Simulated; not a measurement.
# Computing U for V in VN in a distorted rock-salt structure

Wanted: U for V in VN in a distorted rock-salt structure without fitting to experiment.

Main program and level: unnamed code; functionals named at each step; plane waves, U on orthogonalised atomic orbitals unless named otherwise, collinear spin, no spin–orbit coupling.

This is a report of a sequence of runs, with most program output left out.

In doubt: too few empty bands were carried (step 6), so the values of those runs are not to be relied on.

## (1) The starting structure

Symmetry: Immm, No. 71, orthorhombic system. The conventional cell has a = 2.971 Å, b = 2.982 Å, c = 4.053 Å, α = 90.00°, β = 90.00°, γ = 90.00°. Nearest to V lie 6 N at 2.03 to 2.10 Å. Nearest to N lie 6 V at 2.03 to 2.10 Å. rocksalt prototype, lattice guessed from radii. Farther neighbours and most contacts between anions are not listed.

As a file:

```cif
data_structure
_symmetry_space_group_name_H-M 'Immm'
_symmetry_Int_Tables_number 71
_cell_length_a 2.9711
_cell_length_b 2.9816
_cell_length_c 4.0532
_cell_angle_alpha 90.000
_cell_angle_beta 90.000
_cell_angle_gamma 90.000
_cell_volume 35.90
loop_
_atom_site_label
_atom_site_type_symbol
_atom_site_symmetry_multiplicity
_atom_site_Wyckoff_symbol
_atom_site_fract_x
_atom_site_fract_y
_atom_site_fract_z
_atom_site_occupancy
V1 V 2 a 0.00000 0.00000 0.00000 1
N1 N 2 c 0.00000 0.00000 0.50000 1
```

This cell was built for the study (rocksalt prototype, lattice guessed from radii), not taken from an experiment; the compound need not form in this structure.

The parent cell was relaxed beforehand under LDA with U = 3.2 eV on V d, ortho-atomic projectors, from parallel moments.

## (2) The reference order

The response depends on the magnetic state, so a state is chosen first, with a typed U.

3 starts were run under PBEsol with U = 3.14 eV on V d, ortho-atomic projectors; the lowest per atom is taken, and its run is shown. Energies are taken at zero occupation width.

File input.yaml:

```yaml
crystal:
  lattice:
    - [0.0, 4.216558064, 4.216558064]
    - [2.026581174, 0.003703716, 2.104575316]
    - [2.026581174, 4.212854348, 2.111982748]
  atoms:
    - { symbol: V, position: [0.0, 0.0, 0.0], spin: 2.0 }
    - { symbol: V, position: [0.5, 0.0, 0.0], spin: -2.0 }
    - { symbol: "N", position: [0.0, 0.5, 0.5] }
    - { symbol: "N", position: [0.5, 0.5, 0.5] }
magnetization:
  spin_polarized: true
kpoints:
  mp_grid: { grid: [11, 11, 11] }
hamiltonian:
  xc: pbesol
  hubbard:
    sites: [{ species: V, l: d, u_eff: 3.14 }]
    projectors: ortho-atomic
scf:
  occupations: { method: fermi_dirac, width: 0.05 }
output:
  eigenvalues: true
```

Run with:

```bash
$ dft run input.yaml --threads 4 --pin off --max-ram 8192MiB --backend cpu --events-out ev --progress --plain --runs-dir out
```

It took 2.2 min on 4 threads of Arm Neoverse V1, shared host; peak memory 3.5 GiB; 8.7 min of CPU time.

| start | atoms | final state | energy (meV an atom) |
| --- | --- | --- | --- |
| parallel + | 2 | ferromagnetic | 89.1 |
| compensated q=(0,1/2,1/2) +− | 4 | antiferromagnetic | 39.2 |
| compensated q=(1/2,0,1/2) +− | 4 | antiferromagnetic | 0.0 |

Spin moment in the sphere by atom:

| atom | spin moment in the sphere (μB) |
| --- | --- |
| V1 | 1.31 |
| V2 | -1.31 |
| N3 | 0.05 |
| N4 | -0.05 |

Spin density of the compensated q=(0,1/2,1/2) +− start:

Spin density in the ac plane at fractional y = 0.000, with atoms of V and N within 0.2 Å of it.

Ten even steps from '_' (-0.1 e/Å³) to '@' (2.2 e/Å³):
```
%%%%==..______________..::==**
****==::______________....--++
----::::..______________....--
::........________________....
....________________________..
______________________________
______________________________
______________________________
______________________________
______________________________
______________________________
______________________________
______________________________
______________________________
______________________________
______________________________
______________________________
______________________________
______________________________
______________________________
....________________________..
::....________________........
----....______________..::::--
**++--....______________::==**
%%**==::..______________..==%%
@@##==::..____________..::==##
```
Columns run along a (3.0 Å), rows up along c (5.0 Å). Atoms in or near the plane, at fractional coordinates: V at (0.00, 0.00), N at (0.50, 0.50).

## (3) PBE, q-mesh 3×3×3, from U = 3 eV

The response is now measured on a state that already has a U. Where the value that comes out equals the one put in, U is self-consistent.

File input.yaml:

```yaml
crystal:
  lattice:
    - [0.0, 4.216558064, 4.216558064]
    - [2.026581174, 0.003703716, 2.104575316]
    - [2.026581174, 4.212854348, 2.111982748]
  atoms:
    - { symbol: V, position: [0.0, 0.0, 0.0], spin: 1.4 }
    - { symbol: V, position: [0.5, 0.0, 0.0], spin: -1.4 }
    - { symbol: "N", position: [0.0, 0.5, 0.5] }
    - { symbol: "N", position: [0.5, 0.5, 0.5] }
magnetization:
  spin_polarized: true
kpoints:
  mp_grid: { grid: [9, 9, 9] }
hamiltonian:
  xc: pbe
  hubbard:
    sites: [{ species: V, l: d, u_eff: linear-response, starting_u: 3.0 }]
    projectors: ortho-atomic
    lr: { qmesh: [3, 3, 3] }
scf:
  occupations: { method: fermi_dirac, width: 0.05 }
output:
  eigenvalues: true
```

The job ended after 9.7 min (4 threads; peak memory 2.2 GiB).

Bare and screened response, and U:

| site | electrons | χ₀ (1/eV) | χ (1/eV) | U (eV) |
| --- | --- | --- | --- | --- |
| V1 | 3.609 | -0.7368 | -0.1450 | 5.54 |
| V2 | 3.609 | -0.7368 | -0.1450 | 5.54 |

For V1 the on-site elements alone give 1/χ₀ − 1/χ = 5.54 eV, the inverses of the full matrices 5.53 eV, and the program reports 5.54 eV, after an interpolation towards a dense mesh that it makes on unshifted meshes and on single cells of several shells. The state, moments and gap printed next belong to the closing SCF at this U.

Numbers from this step:

```
magnetization  : 0 μB
final state    : antiferromagnetic
largest moment : 1.48 μB
```

U on V is 5.54 eV.

## (4) PBE, q-mesh 3×3×3, 0.25 electrons a magnetic atom

Added charge changes the screening, and the filling of the shell where it goes there.

input.yaml, the sections that differ from step 3:

```yaml
total_charge: -0.5
hamiltonian:
  xc: pbe
  hubbard:
    sites: [{ species: V, l: d, u_eff: linear-response }]
    projectors: ortho-atomic
    lr: { qmesh: [3, 3, 3] }
scf:
  occupations: { method: fermi_dirac, width: 0.1 }
# crystal, magnetization, kpoints, output: as in step 3
```

Elapsed: 11 min, on 4 threads; peak memory 2.6 GiB.

The run was stopped unfinished when the time set aside for it ran out, so what it printed is not taken as a result.

## (5) PBEsol, q-mesh 3×3×3

U mends what the functional lacks, so it depends on the functional.

Changes to input.yaml since step 4:

```diff
@@ -12,3 +12,2 @@
   spin_polarized: true
-total_charge: -0.5
 kpoints:
@@ -16,3 +15,3 @@
 hamiltonian:
-  xc: pbe
+  xc: pbesol
   hubbard:
@@ -22,3 +21,3 @@
 scf:
-  occupations: { method: fermi_dirac, width: 0.1 }
+  occupations: { method: fermi_dirac, width: 0.05 }
 output:
```

Elapsed: 9.8 min, on 4 threads; peak memory 2.6 GiB.

The run was stopped unfinished when the time set aside for it ran out, so what it printed is not taken as a result.

## (6) PBE, q-mesh 3×3×3, no spin

The response belongs to the state on which it is measured, so another spin state can give another U.

File input.yaml:

```yaml
crystal:
  lattice:
    - [0.0, 4.216558064, 4.216558064]
    - [2.026581174, 0.003703716, 2.104575316]
    - [2.026581174, 4.212854348, 2.111982748]
  atoms:
    - { symbol: V, position: [0.0, 0.0, 0.0] }
    - { symbol: V, position: [0.5, 0.0, 0.0] }
    - { symbol: "N", position: [0.0, 0.5, 0.5] }
    - { symbol: "N", position: [0.5, 0.5, 0.5] }
kpoints:
  mp_grid: { grid: [9, 9, 9] }
hamiltonian:
  xc: pbe
  hubbard:
    sites: [{ species: V, l: d, u_eff: linear-response }]
    projectors: ortho-atomic
    lr: { qmesh: [3, 3, 3] }
scf:
  occupations: { method: fermi_dirac, width: 0.05 }
output:
  eigenvalues: true
magnetization:
  spin_polarized: false
```

Run time: 5 min. Hardware: 4 threads; peak memory 1.5 GiB.

Bare and screened response, and U:

| site | electrons | χ₀ (1/eV) | χ (1/eV) | U (eV) |
| --- | --- | --- | --- | --- |
| V1 and 1 alike | 3.746 | -1.845 | -0.1555 | 5.91 |

For V1 the on-site elements alone give 1/χ₀ − 1/χ = 5.89 eV, the inverses of the full matrices 5.88 eV, and the program reports 5.91 eV, after an interpolation towards a dense mesh that it makes on unshifted meshes and on single cells of several shells. The state, moments and gap printed next belong to the closing SCF at this U.

This step gave:

* magnetization: 0 μB
* final state: non-magnetic

U on V is 5.91 eV. No earlier run differs from this one in a single respect, so no shift is read off.

Spin is switched off in this run, so a non-magnetic state is imposed, not found.

The run warns that the state on which the response was measured is in doubt.

## (7) Comparison

4 further runs (PBE, q-mesh 3×3×3, from U = 6 eV, PBE, q-mesh 3×3×3, 0.25 holes a magnetic atom, LDA, q-mesh 3×3×3 and PBE, q-mesh 3×3×3, isotropic strain to volume × 0.92) did not converge, ran out of time or were refused, and are not shown.

| run | k-mesh | state of the response | U(V) (eV) | largest moment at that U (μB) | CPU time |
| --- | --- | --- | --- | --- | --- |
| PBE, q-mesh 3×3×3, from U = 3 eV | 9×9×9 | chosen order | 5.54 | 1.48 | 38 min |
| PBE, q-mesh 3×3×3, no spin | 9×9×9 | spin switched off | 5.91 | - | 20 min |

## (8) Summary of results

| Item | Value |
| --- | --- |
| range of U(V) over these recipes | 5.54 to 5.91 eV |

What this shows: Linear response puts U for V in VN in a distorted rock-salt structure at 5.5 eV (PBE, q-mesh 3×3×3, from U = 3 eV), and the recipes tried spread from 5.5 to 5.9 eV. The magnetic states on which the responses were measured: chosen order and spin switched off; 3 starts finished among the 3 run to choose the order. Where spin is off, a magnetic state at the computed U was not tried and could lie lower. The cell was built from a prototype and relaxed; a distortion that needs a larger cell, or another structure that the compound may prefer, is not captured.

[Logs and program files are shortened in this print: banners, set-up blocks, solver, clock and traceback lines can be left out without a mark of their own.]

[Logs are printed without paths, hosts, clocks, repeated set-up lines and the standing remarks that a program may print on its own settings, such as how far it seeks lower states.]

[Hosts, paths, dates, database ids (printed as entryN), source tags and the programs' standing remarks are cut or masked in the printed files.]

[Where a cell is said to come from a database of computed structures, the database is the Materials Project.]
